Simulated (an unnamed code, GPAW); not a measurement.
# Ballistic transport through ethene-1,2-dithiol between two Ni chains, from relaxation to T(E)

Aim: the conductance of ethene-1,2-dithiol between two Ni chains after relaxation, and whether geometry, basis or functional moves it most.

Method: unnamed-code plane waves; relaxation of the junction with the lead ends held; PAW set soft_1, in the first sound run; inputs show where later runs differ, in GPAW 26.7.0 and the unnamed code.

Report form: the programs' logs are mostly left out.

## Step 1: Set-up

The cell holds 22 atoms: 16 Ni, 2 S, 2 H and 2 C. Its edges and angles: a = 9.355 Å, b = 9.000 Å, c = 39.088 Å, α = 90.0°, β = 90.0°, γ = 90.0°. Regions: left lead, 8 atoms (8 Ni); channel, 6 atoms (2 S, 2 H and 2 C); right lead, 8 atoms (8 Ni). Vacuum lies along a and b. The structure is stacked along c, and the current runs across the ab planes.

## Step 2: Relaxing the atoms

Transmission follows bond lengths closely, so the atoms between the held lead ends are relaxed first, from a slightly shaken start that lets symmetry break.

Input file input.yaml:

```yaml
crystal:
  lattice:
    - [9.3548211574, 0.0, 0.0]
    - [0.0, 9.0, 0.0]
    - [0.0, 0.0, 39.0880800586]
  atoms:
    - { symbol: Ni, position: [0.5, 0.5, 0.0276299066], spin: 1.0 }
    - { symbol: Ni, position: [0.5, 0.5, 0.0828897197], spin: 1.0 }
    - { symbol: Ni, position: [0.5, 0.5, 0.1381495328], spin: 1.0 }
    - { symbol: Ni, position: [0.5, 0.5, 0.193409346], spin: 1.0 }
    - { symbol: Ni, position: [0.5, 0.5, 0.2486691591], spin: 1.0 }
    - { symbol: Ni, position: [0.5, 0.5, 0.3039289723], spin: 1.0 }
    - { symbol: Ni, position: [0.4955179739, 0.495986635, 0.3581892973], spin: 1.0 }
    - { symbol: Ni, position: [0.4980031087, 0.5048242671, 0.4132195943], spin: 1.0 }
    - { symbol: S, position: [0.3504417571, 0.5042086737, 0.458007595] }
    - { symbol: H, position: [0.6399976413, 0.5015742064, 0.4809479392] }
    - { symbol: C, position: [0.4358187238, 0.502973215, 0.4992597113] }
    - { symbol: C, position: [0.5696499368, 0.4970863194, 0.5006436452] }
    - { symbol: H, position: [0.3540548602, 0.4987890843, 0.5201323655] }
    - { symbol: S, position: [0.6483745694, 0.5027208192, 0.5416405188] }
    - { symbol: Ni, position: [0.4979405237, 0.4974490375, 0.5871022745], spin: 1.0 }
    - { symbol: Ni, position: [0.5005426988, 0.4970069115, 0.6400790357], spin: 1.0 }
    - { symbol: Ni, position: [0.5, 0.5, 0.6960710277], spin: 1.0 }
    - { symbol: Ni, position: [0.5, 0.5, 0.7513308409], spin: 1.0 }
    - { symbol: Ni, position: [0.5, 0.5, 0.806590654], spin: 1.0 }
    - { symbol: Ni, position: [0.5, 0.5, 0.8618504672], spin: 1.0 }
    - { symbol: Ni, position: [0.5, 0.5, 0.9171102803], spin: 1.0 }
    - { symbol: Ni, position: [0.5, 0.5, 0.9723700934], spin: 1.0 }
magnetization:
  spin_polarized: true
kpoints:
  mp_grid: { grid: [1, 1, 2] }
hamiltonian:
  xc: pbe
  pseudopotentials: { kind: paw, paw: { folder: soft_1 } }
scf:
  occupations: { method: fermi_dirac, width: 0.1 }
relax:
  f_tol: 0.03
  max_steps: 80
  constraints: [{ sites: [0, 1, 2, 3, 4, 5, 16, 17, 18, 19, 20, 21] }]
```

Run with:

```console
> dft run input.yaml --threads 4 --pin off --max-ram 8192MiB --backend cpu --events-out ev --progress --plain --runs-dir out
```

Elapsed: 15 min, on 4 threads of Arm Neoverse V1, shared host; peak memory 6.4 GiB.

Step by step:

| step | energy less that of the first step (eV) | largest force component (eV/Å) |
| --- | --- | --- |
| 1 | 0.0000 | 7.5119 |
| 2 | -0.7876 | 2.5091 |
| 3 | -1.0783 | 0.9507 |
| 4 | -1.2928 | 1.3426 |
| 5 | -1.4637 | 0.6761 |
| 6 | -1.5677 | 0.3793 |
| 7 | -1.6250 | 0.1077 |
| 8 | -1.6388 | 0.0810 |
| 9 | -1.6378 | 0.0749 |
| 10 | -1.6410 | 0.0063 |

Relaxation step 9 was tried and not accepted.

The atoms that moved most (Å):

| atom | dx | dy | dz | length |
| --- | --- | --- | --- | --- |
| Ni16 | 1.024 | -0.044 | 0.208 | 1.046 |
| Ni7 | -0.974 | -0.176 | -0.144 | 1.000 |
| H13 | -0.111 | -0.020 | -0.324 | 0.343 |
| H10 | 0.163 | -0.001 | 0.272 | 0.317 |
| S9 | 0.163 | -0.007 | -0.233 | 0.284 |
| S14 | -0.153 | -0.032 | 0.237 | 0.284 |
| Ni8 | -0.092 | -0.046 | -0.257 | 0.276 |
| Ni15 | 0.129 | 0.005 | 0.235 | 0.269 |

Final coordinates:

```cif
data_structure
_symmetry_space_group_name_H-M 'P 1'
_symmetry_Int_Tables_number 1
_cell_length_a 9.3548
_cell_length_b 9.0000
_cell_length_c 39.0881
_cell_angle_alpha 90.000
_cell_angle_beta 90.000
_cell_angle_gamma 90.000
_cell_volume 3290.96
loop_
_atom_site_label
_atom_site_type_symbol
_atom_site_fract_x
_atom_site_fract_y
_atom_site_fract_z
_atom_site_occupancy
Ni1 Ni 0.50000 0.50000 0.02763 1
Ni2 Ni 0.50000 0.50000 0.08289 1
Ni3 Ni 0.50000 0.50000 0.13815 1
Ni4 Ni 0.50000 0.50000 0.19341 1
Ni5 Ni 0.50000 0.50000 0.24867 1
Ni6 Ni 0.50000 0.50000 0.30393 1
Ni7 Ni 0.39138 0.47648 0.35451 1
Ni8 Ni 0.48821 0.49973 0.40665 1
S9 S 0.36783 0.50346 0.45205 1
H10 H 0.65738 0.50151 0.48790 1
C11 C 0.43094 0.49900 0.49356 1
C12 C 0.56869 0.49973 0.50619 1
H13 H 0.34221 0.49658 0.51183 1
S14 S 0.63199 0.49917 0.54769 1
Ni15 Ni 0.51176 0.49806 0.59313 1
Ni16 Ni 0.61002 0.49211 0.64540 1
Ni17 Ni 0.50000 0.50000 0.69607 1
Ni18 Ni 0.50000 0.50000 0.75133 1
Ni19 Ni 0.50000 0.50000 0.80659 1
Ni20 Ni 0.50000 0.50000 0.86185 1
Ni21 Ni 0.50000 0.50000 0.91711 1
Ni22 Ni 0.50000 0.50000 0.97237 1
```

This step gave:

```
free energy            : -95730.4753 eV
smearing term TS       : 1.545 eV
magnetization          : 17.17 μB
absolute magnetization : 18.09 μB
symmetry operations    : 1
```

Site moment by atom:

| atom | site moment (μB) |
| --- | --- |
| Ni1 | 1.09 |
| Ni2 | 1.09 |
| Ni3 | 1.10 |
| Ni4 | 1.07 |
| Ni5 | 1.10 |
| Ni6 | 1.07 |
| Ni7 | 1.03 |
| Ni8 | 0.72 |
| S9 | 0.02 |
| H10 | 0.00 |
| C11 | 0.00 |
| C12 | 0.00 |
| H13 | 0.00 |
| S14 | 0.02 |
| Ni15 | 0.72 |
| Ni16 | 1.03 |
| Ni17 | 1.07 |
| Ni18 | 1.10 |
| Ni19 | 1.07 |
| Ni20 | 1.10 |
| Ni21 | 1.09 |
| Ni22 | 1.09 |

The relaxation lowered the energy of the cell by 1.64 eV.

## Step 3: Plane-wave reference (PBE)

A plane-wave run comes first: its basis does not favour the atoms, so it serves as the reference for the orbital bases.

This step: unnamed-code plane waves; Landauer transmission by layers, zero bias; PAW set soft_1 (unnamed code).

Input file input.yaml:

```yaml
crystal:
  lattice:
    - [9.3548211574, 0.0, 0.0]
    - [0.0, 9.0, 0.0]
    - [0.0, 0.0, 39.0880800586]
  atoms:
    - { symbol: Ni, position: [0.5, 0.5, 0.0276299066], spin: 1.0 }
    - { symbol: Ni, position: [0.5, 0.5, 0.0828897197], spin: 1.0 }
    - { symbol: Ni, position: [0.5, 0.5, 0.1381495328], spin: 1.0 }
    - { symbol: Ni, position: [0.5, 0.5, 0.193409346], spin: 1.0 }
    - { symbol: Ni, position: [0.5, 0.5, 0.2486691591], spin: 1.0 }
    - { symbol: Ni, position: [0.5, 0.5, 0.3039289723], spin: 1.0 }
    - { symbol: Ni, position: [0.3913807968, 0.4764826453, 0.354509428], spin: 1.0 }
    - { symbol: Ni, position: [0.488213289, 0.4997307631, 0.4066520799], spin: 1.0 }
    - { symbol: S, position: [0.367825843, 0.5034561006, 0.4520525097] }
    - { symbol: H, position: [0.6573769716, 0.5015086781, 0.4878961699] }
    - { symbol: C, position: [0.4309433282, 0.4990029082, 0.4935572412] }
    - { symbol: C, position: [0.5686895138, 0.4997325321, 0.5061878144] }
    - { symbol: H, position: [0.3422140173, 0.4965794435, 0.5118307141] }
    - { symbol: S, position: [0.6319872618, 0.4991689633, 0.5476913703] }
    - { symbol: Ni, position: [0.511756027, 0.4980563219, 0.5931268927], spin: 1.0 }
    - { symbol: Ni, position: [0.610022212, 0.4921072735, 0.6454031795], spin: 1.0 }
    - { symbol: Ni, position: [0.5, 0.5, 0.6960710277], spin: 1.0 }
    - { symbol: Ni, position: [0.5, 0.5, 0.7513308409], spin: 1.0 }
    - { symbol: Ni, position: [0.5, 0.5, 0.806590654], spin: 1.0 }
    - { symbol: Ni, position: [0.5, 0.5, 0.8618504672], spin: 1.0 }
    - { symbol: Ni, position: [0.5, 0.5, 0.9171102803], spin: 1.0 }
    - { symbol: Ni, position: [0.5, 0.5, 0.9723700934], spin: 1.0 }
magnetization:
  spin_polarized: true
kpoints:
  mp_grid: { grid: [1, 1, 2] }
hamiltonian:
  xc: pbe
  pseudopotentials: { kind: paw, paw: { folder: soft_1 } }
scf:
  occupations: { method: fermi_dirac, width: 0.1 }
output:
  transmission:
    leads: [[0, 1]]
    e_range: [-2, 2]
    de: 0.025
    kmesh: [1, 1]
    reduced_basis: true
  write_potential: true
  write_density: true
  volumetric_format: npy
```

Elapsed: 7.7 min, on 4 threads; peak memory 6.4 GiB; 24 min of CPU time.

This step gave:

- lead level: 0 eV from the Fermi level
- transmission at the Fermi level, spin up: 0.01502
- transmission at the Fermi level, spin down: 0.4063
- lead channels, spin up: 1
- lead channels, spin down: 6
- step of the potential along the lead: 10.5 meV
- offset of the lead: 0 Å
- filling of the lead less its bulk value, in size: 26.1 meV
- conductance: 0.2807 G₀

Each spin. The transmission, zone mean by energy, zero at the Fermi level:

| energy (eV) | T, spin up | T, spin down |
| --- | --- | --- |
| -2.000 | 0.399 | 0.0159 |
| -1.800 | 0.943 | 0.0590 |
| -1.600 | 1.19 | 0.109 |
| -1.575 | 1.21 | 0.0992 |
| -1.400 | 0.227 | 0.0595 |
| -1.200 | 0.235 | 0.165 |
| -1.000 | 1.45 | 0.621 |
| -0.975 | 1.46 | 0.599 |
| -0.800 | 0.824 | 0.395 |
| -0.600 | 0.0278 | 0.528 |
| -0.400 | 0.0113 | 1.12 |
| -0.200 | 0.00504 | 0.677 |
| 0.000 | 0.0150 | 0.406 |
| 0.075 | 0.00112 | 1.00 |
| 0.200 | 8.9e-4 | 0.302 |
| 0.400 | 4.3e-4 | 0.566 |
| 0.600 | 1.6e-4 | 0.0434 |
| 0.800 | 3.5e-5 | 0.00370 |
| 1.000 | 1.8e-7 | 0.00121 |
| 1.200 | 5.1e-5 | 4.4e-4 |
| 1.400 | 2.4e-4 | 1.1e-4 |
| 1.600 | 8.1e-4 | 2.1e-7 |
| 1.800 | 0.00335 | 2.4e-4 |
| 2.000 | 0.0476 | 0.00268 |

Each spin. Open channels, zone mean against energy, zero at the Fermi level:

| energy (eV) | channels, spin up | channels, spin down |
| --- | --- | --- |
| -2.000 | 3 | 1 |
| -1.800 | 4 | 3 |
| -1.600 | 4 | 3 |
| -1.400 | 6 | 3 |
| -1.200 | 6 | 4 |
| -1.000 | 4 | 4 |
| -0.800 | 4 | 4 |
| -0.600 | 1 | 6 |
| -0.400 | 1 | 6 |
| -0.200 | 1 | 6 |
| 0.000 | 1 | 6 |
| 0.200 | 1 | 4 |
| 0.400 | 1 | 4 |
| 0.600 | 1 | 3 |
| 0.800 | 1 | 1 |
| 1.000 | 1 | 1 |
| 1.200 | 1 | 1 |
| 1.400 | 1 | 1 |
| 1.600 | 1 | 1 |
| 1.800 | 1 | 1 |
| 2.000 | 1 | 1 |

At 0.0000 eV from the Fermi level; k in fractions of b1, b2; points that symmetry leaves. k resolved, by row:

| spin | k1 | k2 | weight | t_junction_0 | channels_crystal_0 |
| --- | --- | --- | --- | --- | --- |
| up | 0 | 0 | 1 | 0.01502 | 1 |
| dn | 0 | 0 | 1 | 0.4063 | 6 |

Crystal 0, spin up, k parallel (0, 0); distinct values, listed up to 1.5 1/Å. The Im kz of the slowest decaying states by energy, zero at the Fermi level:

| energy (eV) | decay 1 (Å⁻¹) | decay 2 (Å⁻¹) | decay 3 (Å⁻¹) | decay 4 (Å⁻¹) |
| --- | --- | --- | --- | --- |
| -2.0000 | 0.256 | 0.722 | 0.723 | 1.28 |
| -1.7500 | 0.484 | 0.486 | 1.25 | 1.26 |
| -1.5000 | 1.23 | 1.24 | 1.27 | 1.38 |
| -1.2500 | 1.21 | 1.21 | 1.24 | 1.35 |
| -1.0000 | 0.124 | 0.130 | 1.18 | 1.19 |
| -0.7500 | 0.586 | 0.587 | 1.16 | 1.17 |
| -0.5000 | 0.169 | 0.170 | 0.269 | 0.780 |
| -0.2500 | 0.266 | 0.266 | 0.394 | 0.913 |
| 0.0000 | 0.321 | 0.321 | 0.485 | 1.01 |
| 0.2500 | 0.355 | 0.355 | 0.558 | 1.07 |
| 0.5000 | 0.374 | 0.374 | 0.620 | 1.03 |
| 0.7500 | 0.381 | 0.382 | 0.673 | 1.00 |
| 1.0000 | 0.378 | 0.378 | 0.719 | 0.966 |
| 1.2500 | 0.364 | 0.365 | 0.760 | 0.930 |
| 1.5000 | 0.339 | 0.341 | 0.797 | 0.893 |
| 1.7500 | 0.302 | 0.304 | 0.831 | 0.854 |
| 2.0000 | 0.249 | 0.252 | 0.813 | 0.862 |

Crystal 0, spin up, k parallel (0, 0). The Re kz of states that move upwards by energy, zero at the Fermi level:

| energy (eV) | channel 1 (Å⁻¹) | channel 2 (Å⁻¹) | channel 3 (Å⁻¹) | channel 4 (Å⁻¹) | channel 5 (Å⁻¹) | channel 6 (Å⁻¹) |
| --- | --- | --- | --- | --- | --- | --- |
| -2.000 | -0.710 | -0.709 | 0.800 | - | - | - |
| -1.800 | -0.628 | -0.627 | 0.148 | 0.851 | - | - |
| -1.600 | -0.548 | -0.547 | 0.330 | 0.907 | - | - |
| -1.400 | -0.468 | -0.467 | 0.441 | 0.552 | 0.554 | 0.970 |
| -1.200 | -0.386 | -0.385 | 0.526 | 0.885 | 0.887 | 1.04 |
| -1.000 | -0.297 | -0.296 | 0.596 | 1.14 | - | - |
| -0.800 | -0.189 | -0.188 | 0.656 | 1.28 | - | - |
| -0.600 | 0.707 | - | - | - | - | - |
| -0.400 | 0.752 | - | - | - | - | - |
| -0.200 | 0.792 | - | - | - | - | - |
| 0.000 | 0.829 | - | - | - | - | - |
| 0.200 | 0.863 | - | - | - | - | - |
| 0.400 | 0.895 | - | - | - | - | - |
| 0.600 | 0.925 | - | - | - | - | - |
| 0.800 | 0.953 | - | - | - | - | - |
| 1.000 | 0.980 | - | - | - | - | - |
| 1.200 | 1.01 | - | - | - | - | - |
| 1.400 | 1.03 | - | - | - | - | - |
| 1.600 | 1.06 | - | - | - | - | - |
| 1.800 | 1.08 | - | - | - | - | - |
| 2.000 | 1.11 | - | - | - | - | - |

Crystal 0, spin dn, k parallel (0, 0); distinct values, listed up to 1.5 1/Å. Im kz of the slowest decaying states against energy, zero at the Fermi level:

| energy (eV) | decay 1 (Å⁻¹) | decay 2 (Å⁻¹) | decay 3 (Å⁻¹) | decay 4 (Å⁻¹) |
| --- | --- | --- | --- | --- |
| -2.000 | 0.165 | 0.167 | 0.566 | 1.08 |
| -1.800 | 0.487 | 1.02 | 1.03 | 1.24 |
| -1.600 | 0.389 | 0.954 | 0.956 | 1.22 |
| -1.400 | 0.251 | 0.873 | 0.875 | 1.20 |
| -1.200 | 0.774 | 0.775 | 1.18 | 1.18 |
| -1.000 | 0.644 | 0.645 | 1.16 | 1.16 |
| -0.800 | 0.452 | 0.452 | 1.14 | 1.14 |
| -0.600 | 1.12 | 1.12 | 1.17 | 1.29 |
| -0.400 | 1.10 | 1.10 | 1.14 | 1.27 |
| -0.200 | 1.08 | 1.08 | 1.12 | 1.24 |
| 0.000 | 1.06 | 1.06 | 1.10 | 1.22 |
| 0.200 | 0.478 | 0.479 | 1.04 | 1.04 |
| 0.400 | 0.660 | 0.661 | 1.02 | 1.03 |
| 0.600 | 0.208 | 0.786 | 0.786 | 0.998 |
| 0.800 | 0.134 | 0.135 | 0.329 | 0.883 |
| 1.000 | 0.199 | 0.199 | 0.413 | 0.961 |
| 1.200 | 0.232 | 0.233 | 0.480 | 0.936 |
| 1.400 | 0.248 | 0.249 | 0.536 | 0.907 |
| 1.600 | 0.251 | 0.252 | 0.584 | 0.876 |
| 1.800 | 0.241 | 0.243 | 0.627 | 0.845 |
| 2.000 | 0.218 | 0.220 | 0.665 | 0.812 |

Crystal 0, spin dn, k parallel (0, 0). Table of Re kz of states that move upwards by energy, zero at the Fermi level:

| energy (eV) | channel 1 (Å⁻¹) | channel 2 (Å⁻¹) | channel 3 (Å⁻¹) | channel 4 (Å⁻¹) | channel 5 (Å⁻¹) | channel 6 (Å⁻¹) |
| --- | --- | --- | --- | --- | --- | --- |
| -2.000 | 0.629 | - | - | - | - | - |
| -1.800 | -1.19 | -1.19 | 0.664 | - | - | - |
| -1.600 | -1.04 | -1.04 | 0.699 | - | - | - |
| -1.400 | -0.931 | -0.931 | 0.733 | - | - | - |
| -1.200 | -0.836 | -0.836 | 0.169 | 0.768 | - | - |
| -1.000 | -0.751 | -0.751 | 0.350 | 0.804 | - | - |
| -0.800 | -0.671 | -0.671 | 0.468 | 0.842 | - | - |
| -0.600 | -0.596 | -0.595 | 0.213 | 0.214 | 0.563 | 0.883 |
| -0.400 | -0.522 | -0.522 | 0.597 | 0.598 | 0.644 | 0.931 |
| -0.200 | -0.450 | -0.449 | 0.713 | 0.889 | 0.890 | 0.988 |
| 0.000 | -0.376 | -0.376 | 0.771 | 1.06 | 1.33 | 1.33 |
| 0.200 | -0.299 | -0.299 | 0.820 | 1.15 | - | - |
| 0.400 | -0.215 | -0.214 | 0.862 | 1.30 | - | - |
| 0.600 | -0.102 | -0.101 | 0.898 | - | - | - |
| 0.800 | 0.931 | - | - | - | - | - |
| 1.000 | 0.961 | - | - | - | - | - |
| 1.200 | 0.989 | - | - | - | - | - |
| 1.400 | 1.02 | - | - | - | - | - |
| 1.600 | 1.04 | - | - | - | - | - |
| 1.800 | 1.07 | - | - | - | - | - |
| 2.000 | 1.09 | - | - | - | - | - |

The electrostatic potential energy of an electron (with the applied field's), less the Fermi level, planar mean oscillates, so the rows of the table below give means over windows of 2.03 Å about each position, cut where the curve ends. Its first 14 maxima inside the range that stand out by 2 % of the span (Å: eV): 1.0: 4.08, 2.2: 4.65, 3.2: 4.07, 4.3: 4.64, 5.4: 4.07, 6.5: 4.63, 7.5: 4.05, 8.7: 4.61, 9.7: 4.03, 10.9: 4.56, 11.9: 3.95, 12.9: 4.35, 13.9: 3.94, 14.9: 4.39. Its first 14 minima: 0.7: 4.03, 1.4: 4.03, 2.9: 4.02, 3.6: 4.02, 5.1: 4.02, 5.8: 4.03, 7.2: 4.00, 7.8: 4.00, 9.4: 3.99, 10.0: 3.98, 11.6: 3.91, 12.3: 3.87, 13.5: 3.87, 14.2: 3.88.

Table of electrostatic potential energy of an electron (with the applied field's), less the Fermi level, planar mean by z; means over each step:

z (Å), electrostatic potential energy of an electron (with the applied field's), less the Fermi level, planar mean (eV) and a bar from the least value:
```
     1.01       4.23 #############################
     3.04       4.23 #############################
     5.08       4.23 #############################
     7.11       4.23 #############################
     9.14       4.22 ############################
    11.17       4.17 ##########################
    13.20       4.02 ###################
    15.23       4.05 #####################
    17.26       3.88 ############
    19.29       3.61 
    21.32       3.91 ##############
    23.35       4.05 #####################
    25.38       4.04 ####################
    27.41       4.10 #######################
    29.44       4.18 ###########################
    31.47       4.20 ###########################
    33.50       4.22 #############################
    35.53       4.23 #############################
    37.56       4.25 ##############################
```

The valence density, planar mean (density) oscillates, so the rows of the table below give means over windows of 2.17 Å about each position, cut where the curve ends. Its first 14 maxima inside the range that stand out by 2 % of the span (Å: e/Å³): 1.0: 0.287, 3.2: 0.290, 5.4: 0.293, 7.5: 0.295, 9.7: 0.297, 11.9: 0.298, 13.9: 0.295, 15.9: 0.298, 17.5: 0.0461, 19.5: 0.0827, 21.6: 0.0461, 23.2: 0.299, 25.2: 0.296, 27.2: 0.298. Its first 14 minima: 2.2: 0.0162, 4.3: 0.0161, 6.5: 0.0163, 8.7: 0.0162, 10.9: 0.0164, 12.9: 0.0189, 14.9: 0.0173, 16.8: 0.0293, 18.5: 0.0358, 20.6: 0.0357, 22.3: 0.0291, 24.2: 0.0172, 26.2: 0.0189, 28.2: 0.0164.

Table of valence density, planar mean by z; means over each step:

| z (Å) | density (e/Å³) | rho spin (e/Å³) |
| --- | --- | --- |
| 1.08 | 0.0986 | 0.00621 |
| 3.25 | 0.0986 | 0.00618 |
| 5.42 | 0.0987 | 0.00627 |
| 7.59 | 0.0986 | 0.00606 |
| 9.77 | 0.0987 | 0.00636 |
| 11.93 | 0.0994 | 0.00599 |
| 14.11 | 0.100 | 0.00560 |
| 16.27 | 0.106 | 0.00399 |
| 18.45 | 0.0498 | 3.3e-4 |
| 20.62 | 0.0501 | 3.3e-4 |
| 22.79 | 0.106 | 0.00399 |
| 24.95 | 0.100 | 0.00560 |
| 27.12 | 0.0994 | 0.00600 |
| 29.30 | 0.0987 | 0.00636 |
| 31.46 | 0.0986 | 0.00605 |
| 33.63 | 0.0987 | 0.00627 |
| 35.80 | 0.0986 | 0.00617 |
| 37.98 | 0.103 | 0.00660 |

The largest of the program's own error estimates on the conductance is 18 %. T at the Fermi level is 0.211 of 3.5 open channels a spin.

(Part 1 of 3 ends here.)

[Logs are printed without paths, hosts, clocks, repeated set-up lines and the standing remarks that a program may print on its own settings, such as how far it seeks lower states.]

[Hosts, paths, dates, database ids (printed as entryN), source tags and the programs' standing remarks are cut or masked in the printed files.]
